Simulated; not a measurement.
## YSb (model cell, started as CsCl type): a soft mode frozen in

Aim: this structure of YSb (model cell, started as CsCl type) is to be tested for unstable modes, and one is followed downhill.

Calculated with an electronic-structure code; DFT PBE, scalar-relativistic, plane waves, PAW.

Most raw output is cut from this account.

The structure was built from a prototype and need not be the compound's stable phase.

## 1. The structure

It takes space group Pm-3m (No. 221, cubic). The conventional cell has a = 3.802 Å, b = 3.802 Å, c = 3.802 Å, α = 90.00°, β = 90.00°, γ = 90.00°. Nearest to Y lie 8 Sb at 3.29 Å. Nearest to Sb lie 8 Y at 3.29 Å. Farther neighbours are not listed.

## 2. Response at finite wavevector

The cell comes from relaxations at this level that are not shown. Stability and thermal properties need the whole zone. Linear response on a 4×4×4 q mesh gives force constants as far as a supercell of that size would.

input.yaml reads:

```yaml
crystal:
  lattice:
    - [3.8018318259, 0.0, 0.0]
    - [0.0, 3.8018318259, 0.0]
    - [0.0, 0.0, 3.8018318259]
  atoms:
    - { symbol: "Y", position: [0.0, 0.0, 0.0] }
    - { symbol: Sb, position: [0.5, 0.5, 0.5] }
kpoints:
  mp_grid: { grid: [12, 12, 12] }
hamiltonian:
  xc: pbe
scf:
  occupations: { method: methfessel_paxton, width: 0.2 }
output:
  eigenvalues: true
phonons:
  method: dfpt
  qmesh: [4, 4, 4]
  temperatures: { t_max: 1000, t_step: 50 }
  qpath:
    path:
      - [[0.0, 0.0, 0.0], [0.0, 0.5, 0.0], [0.5, 0.5, 0.0], [0.0, 0.0, 0.0], [0.5, 0.5, 0.5], [0.0, 0.5, 0.0]]
      - [[0.5, 0.5, 0.5], [0.5, 0.5, 0.0]]
    npoints: 10
```

Started as:

```bash
> dft run input.yaml --threads 4 --pin off --max-ram 7168MiB --backend cpu --events-out ev --progress --plain --runs-dir out
```

Run time: 7.2 min. Hardware: 4 threads of Arm Neoverse V1, shared host; peak memory 2.3 GiB; 28 min of CPU time.

This step gave:

```yaml
volume_per_atom: 27.48 Å³
gap_on_the_k_mesh: 0 eV
sum_rule_residual_before_enforcement: 1.26e-5 eV/Å²
lowest_frequency_on_the_path: -80.13 cm⁻¹
point_group: m-3m
highest_frequency_on_the_path_or_at_a_solved_wavevector: 141.7 cm⁻¹
highest_optical_mode_at_the_zone_centre_no_lo_to_term: 96.28 cm⁻¹
lowest_optical_zone_centre_mode: 96.28 cm⁻¹
lowest_mode_on_the_q_mesh_acoustic_modes_at_gamma_apart: -80.13 cm⁻¹
```

Frequencies (cm⁻¹) solved at each irreducible wavevector; negative means imaginary. Frequencies by wavevector, by row:

```tsv
q in reciprocal lattice units	star	mode 1	mode 2	mode 3	mode 4	mode 5	mode 6
0 0 0	1	0	0	0	96.3	96.3	96.3
0 0 0.25	6	-50.1	-50.1	79.8	80.2	80.2	113.5
0 0 -0.5	3	-72.9	-72.9	59.2	59.2	113.2	120.2
0 0.25 0.25	12	-51	56.6	76.3	79.1	92.3	127.8
0 0.25 -0.5	12	-43.9	53.7	69.7	71.1	118.3	135.9
0 -0.5 -0.5	3	-80.1	-45.4	59	59	141.3	141.3
0.25 0.25 0.25	8	53	53	76.4	100.4	112.3	112.3
0.25 0.25 -0.5	12	59.9	67.8	73.5	85	119.3	135.7
0.25 -0.5 -0.5	6	73.1	77.7	77.7	85.3	132.7	132.7
-0.5 -0.5 -0.5	1	93.5	93.5	93.5	114.4	114.4	114.4
```

Interpolated from a 4×4×4 q mesh. The phonon branches at the labelled points (cm⁻¹):

```tsv
point	branch 1	branch 2	branch 3	branch 4	branch 5	branch 6
Γ	0	0	0	96	96	96
halfway	-50	-50	80	80	80	114
X	-73	-73	59	59	113	120
halfway	-44	54	70	71	118	136
M	-80	-45	59	59	141	141
halfway	-51	57	76	79	92	128
Γ	0	0	0	96	96	96
halfway	53	53	76	100	112	112
R	94	94	94	114	114	114
halfway	60	68	74	85	119	136
X	-73	-73	59	59	113	120
jump to R	94	94	94	114	114	114
halfway	73	78	78	85	133	133
M	-80	-45	59	59	141	141
```

Symmetry leaves 10 wavevectors to solve. The lowest mode among them, the acoustic zeros apart, lies at q = (0, -0.5, -0.5) and is imaginary, 80.1i cm⁻¹, so the energy falls along it.

## 3. The mode frozen in, largest atomic shift 0 Å

The mode followed lies at q = (0, -0.5, -0.5) with frequency 80.1i cm⁻¹, the softest among the wavevectors solved. At small amplitude the distorted cell has space group no. 129 by a symmetry search on the positions. The undistorted cell that holds it gives the zero of energy on the same k mesh.

System of this step: YSb (model cell, started as CsCl type). Symmetry: Pm-3m, No. 221, cubic system. Conventional cell: a = 3.802 Å, b = 3.802 Å, c = 3.802 Å, α = 90.00°, β = 90.00°, γ = 90.00°. Nearest to Y lie 8 Sb at 3.29 Å. Nearest to Sb lie 8 Y at 3.29 Å. Farther neighbours are not listed.

input.yaml reads:

```yaml
crystal:
  lattice:
    - [-3.8018318259, 0.0, 0.0]
    - [0.0, -3.8018318259, -3.8018318259]
    - [0.0, -3.8018318259, 3.8018318259]
  atoms:
    - { symbol: "Y", position: [0.0, 0.5, 0.5] }
    - { symbol: "Y", position: [0.0, 1.0, 0.0] }
    - { symbol: Sb, position: [0.5, 0.0, 0.5] }
    - { symbol: Sb, position: [0.5, 0.5, 0.0] }
kpoints:
  mp_grid: { grid: [12, 8, 8] }
hamiltonian:
  xc: pbe
scf:
  occupations: { method: methfessel_paxton, width: 0.2 }
output:
  forces: true
  stress: true
  eigenvalues: true
```

It took 4.5 s on 4 threads; peak memory 0.58 GiB; 17 s of CPU time.

Numbers from this step:

```yaml
pressure: 0.03158 GPa
energy_from_the_undistorted_cell: 0 meV/atom
```

The run ends at a pressure of 0.03 GPa.

## 4. The mode frozen in, largest atomic shift 0.22 Å

The atoms are moved along the unstable eigenvector, the largest shift by 0.22 Å, with the cell fixed.

input.yaml, the sections that differ from step 3:

```yaml
crystal:
  lattice:
    - [-3.8018318259, 0.0, 0.0]
    - [0.0, -3.8018318259, -3.8018318259]
    - [0.0, -3.8018318259, 3.8018318259]
  atoms:
    - { symbol: "Y", position: [0.0, 0.5, 0.5] }
    - { symbol: "Y", position: [0.0, 1.0, 0.0] }
    - { symbol: Sb, position: [0.4421331584, 0.0, 0.5] }
    - { symbol: Sb, position: [0.5578668416, 0.5, 0.0] }
# kpoints, hamiltonian, scf, output: as in step 3
```

Elapsed: 4.9 s, on 4 threads; peak memory 0.58 GiB.

Numbers from this step:

- pressure: 0.9252 GPa
- energy from the undistorted cell: -16.49 meV/atom

The energy, extrapolated to zero smearing, is -16.49 meV/atom against the undistorted cell.

The run ends at a pressure of 0.93 GPa, with forces up to 0.068 eV/Å.

## 5. Energy along the mode, all amplitudes (two of the runs are shown above)

An imaginary frequency means negative curvature, so the energy should fall and then rise again as anharmonic terms take over.

Numbers from this step:

| Property | Result |
| --- | --- |
| depth at the lowest point sampled | 16.49 meV/atom |
| largest atomic shift at that point | 0.22 Å |

The energy from the parent by largest atomic shift:

```tsv
largest atomic shift (Å)	energy from the parent (meV/atom)
0.000	0
0.040	-1.36
0.080	-4.86
0.140	-11.2
0.220	-16.5
0.320	-14.8
0.450	5.10
```

Displacement at unit largest shift by atom:

```tsv
atom	x (Å)	y (Å)	z (Å)	size
Y1	0.00	0.00	0.00	0.00
Y2	0.00	0.00	0.00	0.00
Sb3	1.00	0.00	0.00	1.00
Sb4	-1.00	0.00	0.00	1.00
```

The lowest of the steps tried is at 0.22 Å, 16.5 meV/atom below the parent; the bottom of the well need not coincide with a step.

## 6. Relaxing from the distorted cell

Starting from the lowest point found, all atoms and the cell are let go, so that strain and other modes of the same symmetry can join in.

input.yaml: that of step 4 with these lines changed.

```diff
@@ -20 +20,6 @@
   eigenvalues: true
+relax:
+  adjacent_minimum: "off"
+  f_tol: 0.002
+  max_steps: 120
+  cell: { stress_tol: 0.03 }
```

Run time: 49 s. Hardware: 4 threads; peak memory 0.62 GiB; 3.2 min of CPU time.

Relaxation path:

```tsv
step	energy less that of the first step (eV)	largest force component (eV/Å)	pressure (GPa)	volume (Å³)
1	0.0000	0.0685	0.93	109.90
2	-0.0150	0.1014	-0.50	112.57
3	-0.0318	0.0686	-0.72	113.08
4	-0.0593	0.0547	-0.87	113.11
5	-0.1072	0.1147	-0.17	111.23
6	-0.1140	0.0659	0.19	110.10
7	-0.1172	0.0091	0.02	109.63
8	-0.1173	0.0001	0.01	109.74
9*	-0.1172	0.0002	0.01	109.74
```

Relaxation steps marked * repeat the geometry before them on a plane-wave basis chosen anew for their cell, so energy and pressure can jump there.

Forces are held to the 16 operations that the run works with; a distortion that breaks them can't arise in this run.

```tsv
cell as run	before	after	change
a (Å)	3.802	3.442	-9.5 %
b (Å)	5.377	5.646	+5.0 %
c (Å)	5.377	5.646	+5.0 %
volume (Å³/atom)	27.48	27.43	-0.1 %
```

The atoms that moved most (Å, as changes of fractional coordinates times the final cell):

```tsv
atom	dx	dy	dz	length
Sb4	-0.096	0.000	0.000	0.096
Sb3	0.096	0.000	0.000	0.096
```

The relaxed structure:

```xyz
4
Lattice="-3.4421 0.0000 0.0000 0.0000 -3.9925 -3.9925 0.0000 -3.9925 3.9925" Properties=species:S:1:pos:R:3 pbc="T T T"
Y     0.0000   -3.9925    0.0000
Y     0.0000   -3.9925   -3.9925
Sb   -1.4256   -1.9963    1.9963
Sb   -2.0165   -1.9963   -1.9963
```

This step gave:

```
pressure        : 0.009207 GPa
volume per atom : 27.43 Å³
```

The distorted start has space group P4/nmm; the relaxation ends in P4/nmm.

## 7. The new phase in its own primitive cell

The relaxed structure is symmetrised, reduced to its primitive cell and relaxed tightly, as its phonons need.

input.yaml, the sections that differ from step 6:

```yaml
crystal:
  lattice:
    - [5.6463140075, 0.0, 0.0]
    - [0.0, 5.6463140075, 0.0]
    - [0.0, 0.0, 3.4421410611]
  atoms:
    - { symbol: "Y", position: [0.5, 0.5, 0.0] }
    - { symbol: "Y", position: [0.0, 0.0, 0.0] }
    - { symbol: Sb, position: [0.0, 0.5, 0.4141615677] }
    - { symbol: Sb, position: [0.5, 0.0, 0.5858384323] }
kpoints:
  mp_grid: { grid: [8, 8, 12] }
relax:
  adjacent_minimum: "off"
  f_tol: 0.001
  max_steps: 60
  cell: { stress_tol: 0.01 }
# hamiltonian, scf, output: as in step 6
```

The job ended after 16 s (4 threads; peak memory 0.62 GiB; 62 s of CPU time).

Little changed from the start: no atom moved by 0.005 Å and no cell edge by 0.1 %.

This step gave:

```yaml
pressure: -0.005702 GPa
volume_per_atom: 27.44 Å³
```

The largest force component left is 0.48 meV/Å and the pressure is -0.006 GPa, within the tolerances set. The cell now holds 27.44 Å³/atom.

## 8. Modes of the new phase, k-mesh 8×8×12

A relaxed structure may still be a saddle point, so its zone-centre modes are computed. No field response is asked, since the mesh shows no gap.

input.yaml, the sections that differ from step 7:

```yaml
crystal:
  lattice:
    - [5.6466693567, 0.0, 0.0]
    - [0.0, 5.6466693567, 0.0]
    - [0.0, 0.0, 3.4425296261]
  atoms:
    - { symbol: "Y", position: [0.5, 0.5, 0.0] }
    - { symbol: "Y", position: [0.0, 0.0, 0.0] }
    - { symbol: Sb, position: [0.0, 0.5, 0.4141834865] }
    - { symbol: Sb, position: [0.5, 0.0, 0.5858165135] }
output:
  eigenvalues: true
phonons:
  method: dfpt
# kpoints, hamiltonian, scf: as in step 7
# relax: removed
```

It took 84 s on 4 threads; peak memory 2.2 GiB; 5.3 min of CPU time.

This step gave:

```
sum-rule residual before enforcement                    : 2.37e-5 eV/Å²
point group                                             : 4/mmm
highest optical mode at the zone centre (no LO-TO term) : 148.8 cm⁻¹
lowest optical zone-centre mode                         : 35.37 cm⁻¹
```

Patterns of degenerate modes are one choice out of their space. The modes at Γ (shares of kinetic energy by element, %):

```tsv
mode	frequency (cm⁻¹)	symmetry	Y %	Sb %
1	0.0	acoustic	42	58
2	0.0	acoustic	42	58
3	0.0	acoustic	42	58
4	35.4	B1g	100	0
5	62.5	A1g	0	100
6	69.5	Eg	35	65
7	69.5	Eg	35	65
8	91.3	A2u	58	42
9	134.2	Eu	58	42
10	134.2	Eu	58	42
11	148.8	Eg	65	35
12	148.8	Eg	65	35
```

Displacements in mode 4 (35.4 cm⁻¹), the largest set to 1:
```
Y1   0.00  0.00 -1.00
Y2   0.00  0.00  1.00
Sb3  0.00  0.00  0.00
Sb4  0.00  0.00  0.00
```

Displacements in mode 9 (134.2 cm⁻¹), the largest set to 1:
```
Y1   1.00  0.07  0.00
Y2   1.00  0.07  0.00
Sb3 -0.73 -0.05  0.00
Sb4 -0.73 -0.05  0.00
```

Before it was imposed, the acoustic sum rule was missed by 2.4e-5 eV/Å². Small misses are needed for a sound result but don't prove that mesh and cutoff are converged. The lowest optical mode is real, 35.4 cm⁻¹.

## 9. Results

| Quantity | Value |
| --- | --- |
| unstable mode of the parent | q = (0, -0.5, -0.5), 80i cm⁻¹ |
| depth at the lowest point sampled | 16.5 meV/atom |
| largest atomic shift at that point | 0.22 Å |
| space group reached (within 0.01 Å) | P4/nmm |
| energy gained over the parent (first relaxation, on the mesh of the frozen mode) | 45.5 meV/atom |
| volume per atom, phase reached | 27.4 Å³ |
| lowest optical zone-centre mode, phase reached | 35.4 cm⁻¹ |
| highest optical mode at the zone centre (no LO-TO term), phase reached | 149 cm⁻¹ |

Along this mode the structure falls into P4/nmm, 45.5 meV/atom below the parent. At the parent's cell the well is 16.49 meV/atom deep on the steps tried, with its lowest point at a shift of 0.22 Å. Relaxing atoms and cell changes the gain by +29.03 meV/atom against the lowest step (energies at zero smearing). Most of the total comes from this relaxation. The new phase has no imaginary mode at the zone centre of its cell; other wavevectors were not checked. Of the 4 patterns followed to their end from this parent, this one ends 148 meV/atom above the lowest, P6_3/mmc. Each path keeps the symmetry of its pattern, so a lower phase may lie along a pattern not tried. With no gap, or one that is small against the smearing, the frequencies hang on the k mesh and the smearing, most of all near Kohn anomalies. A semilocal functional can close a gap that the real compound would have, so the metallic treatment may be an artefact of the level. Spin-orbit coupling is left out, which can matter for the heavy elements here. A phonon run warned that its eigensolver left some bands unconverged in a pass. The starting cell was built on a prototype and not taken from a measurement, so the phase need not exist.

[Logs are printed without paths, hosts, clocks, repeated set-up lines and the standing remarks that a program may print on its own settings, such as how far it seeks lower states.]

[Hosts, paths, dates, database ids (printed as entryN), source tags and the programs' standing remarks are cut or masked in the printed files.]
